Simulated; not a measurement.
# From HSE06 to G0W0: Si2MoN4 (MoSi2N4-type monolayer)

Wanted: the gap of Si2MoN4 (MoSi2N4-type monolayer) with a many-body correction, and the time that it takes.

Method: HSE06, then G0W0 on it, plane waves, PAW, in the unnamed code.

### 1. Starting point

The cell holds 7 atoms: 1 Mo, 4 N and 2 Si. Cell: a = 2.890 Å, b = 2.890 Å, c = 37.100 Å, α = 90.0°, β = 90.0°, γ = 120.0°. Vacuum lies along c.

Coordinates:

```xyz
7
Lattice="2.8899 0.0000 0.0000 -1.4449 2.5027 0.0000 0.0000 0.0000 37.1000" Properties=species:S:1:pos:R:3
Mo    0.0000    0.0000   18.5500
N     0.0000    1.6685   19.7854
N     0.0000    1.6685   17.3146
Si    0.0000    1.6685   21.5255
Si    0.0000    1.6685   15.5745
N     1.4449    0.8342   22.0341
N     1.4449    0.8342   15.0659
```

The structure was relaxed with PBEsol. The runs that relaxed it are not among those shown. The default PAW set here is soft_2. Its files were made with PBE. The Coulomb interaction is cut off across the vacuum.

### 2. The starting point: HSE06

HSE06 mixes in a quarter of exact exchange at short range.

This step: DFT, HSE06, plane waves, PAW.

Contents of input.yaml:

```yaml
crystal:
  lattice:
    - [2.8898995582, 0.0, 0.0]
    - [-1.4449497791, 2.5027264318, 0.0]
    - [0.0, 0.0, 37.1]
  atoms:
    - { symbol: Mo, position: [0.0, 0.0, 0.5] }
    - { symbol: "N", position: [0.3333333333, 0.6666666667, 0.5332982287] }
    - { symbol: "N", position: [0.3333333333, 0.6666666667, 0.4667017713] }
    - { symbol: Si, position: [0.3333333333, 0.6666666667, 0.5802011075] }
    - { symbol: Si, position: [0.3333333333, 0.6666666667, 0.4197988925] }
    - { symbol: "N", position: [0.6666666667, 0.3333333333, 0.5939103712] }
    - { symbol: "N", position: [0.6666666667, 0.3333333333, 0.4060896288] }
  periodic: [true, true, false]
kpoints:
  mp_grid: { grid: [9, 9, 1] }
  band_path:
    path: [[0.0, 0.0, 0.0], [0.5, 0.0, 0.0], [0.3333333333, 0.3333333333, 0.0]]
    npoints: 1
hamiltonian:
  xc: hse06
scf:
  occupations: { method: fixed }
  n_extra_bands: 6
  convergence: { dr2_threshold: 1.0e-10 }
output:
  eigenvalues: true
```

Command:

```
$ dft run input.yaml --threads 3 --pin off --max-ram 92160MiB --backend cuda --events-out ev --progress --plain --runs-dir out --devices 1 --max-vram 13GiB
```

Numbers of over 12 decimals in the logs are rounded to 6 here.

What it wrote:

```text
scf.n_extra_bands = 6 over 21 filled bands (N_el = 42.0): the run solves 27 bands
GPUs: using 1 of 1 available (devices: 1).
Engine: dft, x86_64-unknown-linux-gnu
Pseudopotentials: kind: paw
Pseudopotential: Mo, paw, valence charge 14, recommended cutoff 420 eV (normal), Mo.paw
Pseudopotential: N, paw, valence charge 5, recommended cutoff 420 eV (normal), N.paw
Pseudopotential: Si, paw, valence charge 4, recommended cutoff 420 eV (normal), Si.paw
Functional definition: HSE06
  parameter a = 0.25
  parameter omega = 0.11/bohr
  exchange = pbe_x - a*pbe_x_sr(omega) + a*exact_x_sr(omega)
  correlation = pbe_c
davidson cushion auto → on  (no smearing: the cushion is to keep the highest requested band from converging to the state above it; pin scf.eigensolver.cushion to override)
device memory: the entry about to start is reckoned to put 1.6 GiB on a device that reports 41.1 GiB free (of which the cap on the GPU budget leaves the run 13.0 GiB)
GPU FFT provider: cuFFT
GPU libraries: cuBLAS 13.8.2, cuFFT 12.4.0, cuSOLVER 12.3.4
Crystal: 7 atoms, lattice volume = 268.330 Å³
Basis set: ecut = 420 eV, 5259 PW (Γ)
Bands: 27, of which v1, the nominal top of the filled ones, is band 21 counted from 1 (20 counted from 0)
Symmetry: 12 space group operations
Space group: P-6m2 (ITA 187), of the structure as read, at distance tolerance 6.4e-5 Å
k-points: 12 of 81 (time reversal used)
Non-local potential: Mo, projectors of the file, l = 0: 3, l = 1: 2, l = 2: 2, l = 3: 1
Non-local potential: N, projectors of the file, l = 0: 2, l = 1: 2, l = 2: 1
Non-local potential: Si, projectors of the file, l = 0: 2, l = 1: 2, l = 2: 2
PAW form: soft (Blöchl's): semilocal exchange-correlation on the pseudo side does not see the compensation charge
PAW frozen core: Mo, regenerated for the run's functional, and the local potential with it (the file was generated under x = pbe(κ = 0.804, μ = 0.219515), c = pbe(β = 0.066725))
PAW frozen core: N, regenerated for the run's functional, and the local potential with it (the file was generated under x = pbe(κ = 0.804, μ = 0.219515), c = pbe(β = 0.066725))
PAW frozen core: Si, regenerated for the run's functional, and the local potential with it (the file was generated under x = pbe(κ = 0.804, μ = 0.219515), c = pbe(β = 0.066725))
PAW one-centre angular grid: Mo, 590 points (default); XC on 64 Gauss nodes
PAW one-centre angular grid: N, 110 points (default); XC on 64 Gauss nodes
PAW one-centre angular grid: Si, 110 points (default); XC on 64 Gauss nodes
Initial density: superposition of atomic densities (neutral atoms: chi_scale 0, normalization atom), corrected by the library's trained network
Initial wavefunctions: pseudopotential atomic-orbital guess
GPU buffer pool allocated for 100000 grid points (all kernels)
GPU transforms: local potential and band sums: pruned to the plane-wave sphere, on 20×20×250
Functional: x = pbe(κ = 0.804, μ = 0.219515), c = pbe(β = 0.066725), warm-up for x = pbe(κ = 0.804, μ = 0.219515) + 0.25 (exact − pbe) at short range (hse, ω = 0.207870 Å⁻¹), c = pbe(β = 0.066725); HSE06 as pw.x's `hse` composes it (authors' and Libxc's form: `xc: wpbeh`)
SCF iter   1: F=—  HF=-7770.052150 eV  |F-HF|=—  |Δ(HF+E_count)|=         —  Δρ=3.25e-3  dr2=3.92e-2  ethr=1.77e-3  ⟨swp⟩=9.2  Hψ=1751  notcnv=0
preconditioner: auto → none  [insulator: Δε(μ)=1.780 eV  Ē_g=11.531 eV  n_scr=22 (ndim 8)  ℏωp=13.2 eV  f_vac=0.722]
SCF iter   2: F=—  HF=-7770.069701 eV  |F-HF|=—  |Δ(HF+E_count)|=   1.76e-2  Δρ=3.25e-3  dr2=9.31e-2  ethr=9.32e-5  ⟨swp⟩=5.2  Hψ=1134  notcnv=0
SCF iter   3: F=—  HF=-7770.055960 eV  |F-HF|=—  |Δ(HF+E_count)|=   1.37e-2  Δρ=1.42e-3  dr2=5.71e-3  ethr=9.32e-5  ⟨swp⟩=4.3  Hψ=893  notcnv=0
SCF iter   4: F=—  HF=-7770.057648 eV  |F-HF|=—  |Δ(HF+E_count)|=   1.69e-3  Δρ=8.04e-4  dr2=1.90e-3  ethr=1.36e-5  ⟨swp⟩=4.1  Hψ=872  notcnv=0  defer=4
iter 5 solved again at ethr=1.08e-7 eV; its pass at ethr=4.52e-6 eV (dr2=4.54e-5 eV) is discarded
SCF iter   5: F=-7770.057860 eV  HF=-7770.057822 eV  |F-HF|=3.74e-5  |Δ(HF+E_count)|=   1.75e-4  Δρ=1.77e-4  dr2=4.38e-5  ethr=1.08e-7  ⟨swp⟩=5.3  Hψ=1902  notcnv=0
SCF 1 stopped early in 5 iterations: F = -7770.057860 eV  dr2 = 4.38e-5
  greatest PAW one-centre occupation: 0.998 electrons in one spin orbital (limit 2), on the Mo atom at site 0 (counted from 0), in its partial waves of l = 0
device memory: the entry about to start is reckoned to put 1.9 GiB (of the 2.1 GiB reckoned in all, the device holds 0.2 GiB already) on a device that reports 41.0 GiB free (of which the cap on the GPU budget leaves the run 12.9 GiB)
GPU FFT provider: cuFFT
GPU libraries: cuBLAS 13.8.2, cuFFT 12.4.0, cuSOLVER 12.3.4
Initial density: handed on by an earlier stage of this run
Initial wavefunctions: those handed on with the density
GPU buffer pool allocated for 100000 grid points (all kernels)
GPU transforms: local potential and band sums: pruned to the plane-wave sphere, on 20×20×250
Functional: x = pbe(κ = 0.804, μ = 0.219515) + 0.25 (exact − pbe) at short range (hse, ω = 0.207870 Å⁻¹), c = pbe(β = 0.066725); HSE06 as pw.x's `hse` composes it (authors' and Libxc's form: `xc: wpbeh`)
Exchange kernel: α = 0.2500, screened, ω = 0.2079 Å⁻¹, Wigner–Seitz truncation, v(0) = 1046.8895 eV·Å³, q-mesh 9×9×1, nearest image of the exchange supercell L = 26.01 Å, pair-density grid 15×15×180, without the augmentation charges, whose exchange is taken in its separable form by FFT convolution over the k-point mesh (sized by the pseudopotential files, 18×18×250 at the most), smooth part of the exact exchange by density-matrix convolution in up to 9.54 GiB of GPU memory as planned if the GPU has room (build and FFT work areas not counted)
Frozen-core exchange: fock
SCF iter   1: F=—  HF=-7772.919296 eV  |F-HF|=—  |Δ(HF+E_count)|=         —  Δρ=6.07e-3  dr2=1.50e-1  ethr=1.04e-6  ⟨swp⟩=11.3  Hψ=2024  notcnv=0
preconditioner: auto → none  [insulator: Δε(μ)=2.351 eV  Ē_g=13.478 eV  n_scr=22 (ndim 8)  ℏωp=13.2 eV  f_vac=0.721]
SCF iter   2: F=—  HF=-7772.921144 eV  |F-HF|=—  |Δ(HF+E_count)|=   1.85e-3  Δρ=5.83e-3  dr2=2.15e-1  ethr=1.04e-6  ⟨swp⟩=7.8  Hψ=1631  notcnv=0  defer=6
SCF iter   3: F=—  HF=-7772.882623 eV  |F-HF|=—  |Δ(HF+E_count)|=   3.85e-2  Δρ=1.81e-3  dr2=6.40e-3  ethr=1.04e-6  ⟨swp⟩=7.4  Hψ=1572  notcnv=0
SCF iter   4: F=—  HF=-7772.896885 eV  |F-HF|=—  |Δ(HF+E_count)|=   1.43e-2  Δρ=8.96e-4  dr2=1.87e-3  ethr=1.04e-6  ⟨swp⟩=4.8  Hψ=1260  notcnv=0
[...]
SCF iter   7: F=-7772.896548 eV  HF=-7772.896551 eV  |F-HF|=3.58e-6  |Δ(HF+E_count)|=   1.40e-5  Δρ=6.01e-5  dr2=8.33e-6  ethr=1.37e-7  ⟨swp⟩=3.1  Hψ=760  notcnv=0
SCF 2 stopped early in 7 iterations: F = -7772.896548 eV  dr2 = 8.33e-6
hybrid outer 1: dexx = +1.793e-2 eV, tail = 4.42e-5 eV
GPU FFT provider: cuFFT
GPU libraries: cuBLAS 13.8.2, cuFFT 12.4.0, cuSOLVER 12.3.4
GPU buffer pool allocated for 100000 grid points (all kernels)
GPU transforms: local potential and band sums: pruned to the plane-wave sphere, on 20×20×250
Exchange kernel: α = 0.2500, screened, ω = 0.2079 Å⁻¹, Wigner–Seitz truncation, v(0) = 1046.8895 eV·Å³, q-mesh 9×9×1, nearest image of the exchange supercell L = 26.01 Å, pair-density grid 15×15×180, without the augmentation charges, whose exchange is taken in its separable form by FFT convolution over the k-point mesh (sized by the pseudopotential files, 18×18×250 at the most), smooth part of the exact exchange by density-matrix convolution in up to 9.54 GiB of GPU memory as planned if the GPU has room (build and FFT work areas not counted)
Frozen-core exchange: fock
SCF iter   1: F=—  HF=-7772.896467 eV  |F-HF|=—  |Δ(HF+E_count)|=         —  Δρ=4.23e-5  dr2=3.47e-6  ethr=5.26e-7  ⟨swp⟩=3.7  Hψ=780  notcnv=0
preconditioner: auto → none  [insulator: Δε(μ)=2.286 eV  Ē_g=13.367 eV  n_scr=22 (ndim 8)  ℏωp=13.2 eV  f_vac=0.722]
iter 2 solved again at ethr=6.24e-10 eV; its pass at ethr=6.84e-9 eV (dr2=2.62e-7 eV) is discarded
SCF iter   2: F=—  HF=-7772.896466 eV  |F-HF|=—  |Δ(HF+E_count)|=   4.17e-7  Δρ=1.45e-5  dr2=3.53e-7  ethr=6.24e-10  ⟨swp⟩=2.5  Hψ=1820  notcnv=0
SCF iter   3: F=—  HF=-7772.896467 eV  |F-HF|=—  |Δ(HF+E_count)|=   5.47e-7  Δρ=9.63e-6  dr2=1.04e-7  ethr=6.24e-10  ⟨swp⟩=5.0  Hψ=965  notcnv=0  defer=6
SCF iter   4: F=—  HF=-7772.896467 eV  |F-HF|=—  |Δ(HF+E_count)|=   1.99e-8  Δρ=4.09e-6  dr2=1.76e-8  ethr=2.24e-10  ⟨swp⟩=3.3  Hψ=783  notcnv=0
SCF iter   5: F=—  HF=-7772.896467 eV  |F-HF|=—  |Δ(HF+E_count)|=   2.86e-8  Δρ=1.71e-6  dr2=7.46e-9  ethr=2.72e-11  ⟨swp⟩=5.4  Hψ=1039  notcnv=0  defer=4
SCF iter   6: F=—  HF=-7772.896467 eV  |F-HF|=—  |Δ(HF+E_count)|=   1.99e-9  Δρ=2.51e-7  dr2=3.99e-10  ethr=1.46e-11  ⟨swp⟩=3.6  Hψ=853  notcnv=0  defer=2
SCF iter   7: F=—  HF=-7772.896467 eV  |F-HF|=—  |Δ(HF+E_count)|=   1.37e-9  Δρ=2.99e-7  dr2=1.77e-10  ethr=1.50e-12 (applied; sched 1.00e-12)  ⟨swp⟩=6.7  Hψ=1020  notcnv=0
SCF iter   8: F=-7772.896467 eV  HF=-7772.896467 eV  |F-HF|=3.00e-11  |Δ(HF+E_count)|=  1.06e-10  Δρ=3.99e-8  dr2=2.32e-11  ethr=1.00e-12  ⟨swp⟩=2.7  Hψ=729  notcnv=0
SCF 3 converged in 8 iterations: F = -7772.896467 eV  dr2 = 2.32e-11
hybrid outer 2: dexx = +9.129e-7 eV, tail = 1.33e-8 eV, Δε = 6.71e-3 eV (about 1.39e-4 eV left of the loop's levels)
device memory: the entry about to start is reckoned to put 0.9 GiB on a device that reports 40.9 GiB free (of which the cap on the GPU budget leaves the run 13.0 GiB)
NSCF: frozen V_eff on 3 k-points
hybrid SCF converged: 2 outer / 15 inner (+5 warm-up), last move |dexx| = 9.13e-7 eV, tail = 1.33e-8 eV
Stability not checked: this state was not tested for a lower state beside it, because the functional holds exact exchange (a hybrid, or Hartree-Fock), whose exchange loop this test does not read (fock_operator; see scf.lower_state_search)
Free energy (F): -7772.896467 eV
Frozen-core exchange: fock
Harris-Foulkes:  -7772.896467 eV  (|F-HF|=3.00e-11)
Internal energy: -7772.896467 eV  (E = F + TS)
E sigma→0 (E₀):  -7772.896467 eV
Fermi energy:    -5.900723 eV
--- Per-component energies (eV) ---
  E_band       = -890.020130
  E_kinetic    = 1066.341784
  E_local      = -149055.102231  (includes V_loc(G=0)·N_el)
  E_nonlocal   = 364.645085
  E_hartree    = 73832.537596
  E_xc         = -435.246013
  E_vxc        = -508.285882  (∫ρ·V_xc dr)
  E_exx        = -109.446061  (= α·E_x^exact, valence–valence)
  E_paw        = -4733.691345  (= ΣΔE_a)
  E_vpaw       = -203.802369  (= ΣTr[D̂ρ^β])
  E_aug_tail   = 0.000492  (compensation charges beyond the density's cutoff)
  E_ewald      = 71297.710290
  E_core_change = -0.646064  (= ΣΔE_core)
  E_smearing   = -0.000000  (= −TS)
  E_closure    = 0.000000  (closes the sum)
  Σ components = -7772.896467   (vs F -7772.896467, Δ=-5.46e-12)
--- Band table (eV; the first three rows and the last of 12) ---
  k-point 0: bands = [... 17 lower, -8.8153, -8.8153, -8.6416, -5.9007, -2.1669, -2.1669, -1.7214, -1.7214, ... 2 higher]
  k-point 1: bands = [... 17 lower, -9.1362, -9.0736, -8.4237, -6.2025, -2.3499, -2.2215, -1.8005, -1.3625, ... 2 higher]
  k-point 2: bands = [... 17 lower, -9.6084, -9.5291, -8.5700, -6.9937, -2.2964, -2.2900, -1.4956, -0.5961, ... 2 higher]
  k-point 11: bands = [... 17 lower, -9.3536, -9.0116, -8.5726, -6.1974, -3.6144, -0.7217, 0.3071, 0.4440, ... 2 higher]
  the weakly bound empty levels are not read free of the cell's end (exact_exchange)
```

Elapsed: 35 s, on 1 × NVIDIA H100 80GB HBM3 (shared by 6 runs) with 3 threads of AMD EPYC 7R13 (Zen 3), shared host; peak memory 1.8 GiB; 46 s of CPU time.

This step gave:

```yaml
gap: 2.286 eV
valence_top_at: Γ
conduction_bottom_at: K
least_direct_gap: 2.583 eV
cell_height: 37.1 Å
thickness_between_outer_atoms: 6.968 Å
ionisation_potential_top_face: 5.901 eV
electron_affinity_top_face: 3.614 eV
exact_exchange_fraction: 0.25
```

Over mesh and listed points the gap is 2.286 eV, from k = Γ to k = (0.333, 0.333, 0.000). The least direct gap found is 2.583 eV, at k = (0.333, 0.333, 0.000).

(Part 1 of 2 ends here.)

[Paths, hosts, dates, memory and timing lines, banners, echoed tables and standing remarks are left out of the program output.]

[Logs are printed without paths, hosts, clocks, repeated set-up lines and the standing remarks that a program may print on its own settings, such as how far it seeks lower states.]

[Runs of the session that timed out or met a known fault of the program may be left out.]

[Cells called generated may have been cut or substituted from an entry of the Crystallography Open Database or the Materials Project.]

[Hosts, paths, dates, database ids (printed as entryN), source tags and the programs' standing remarks are cut or masked in the printed files.]
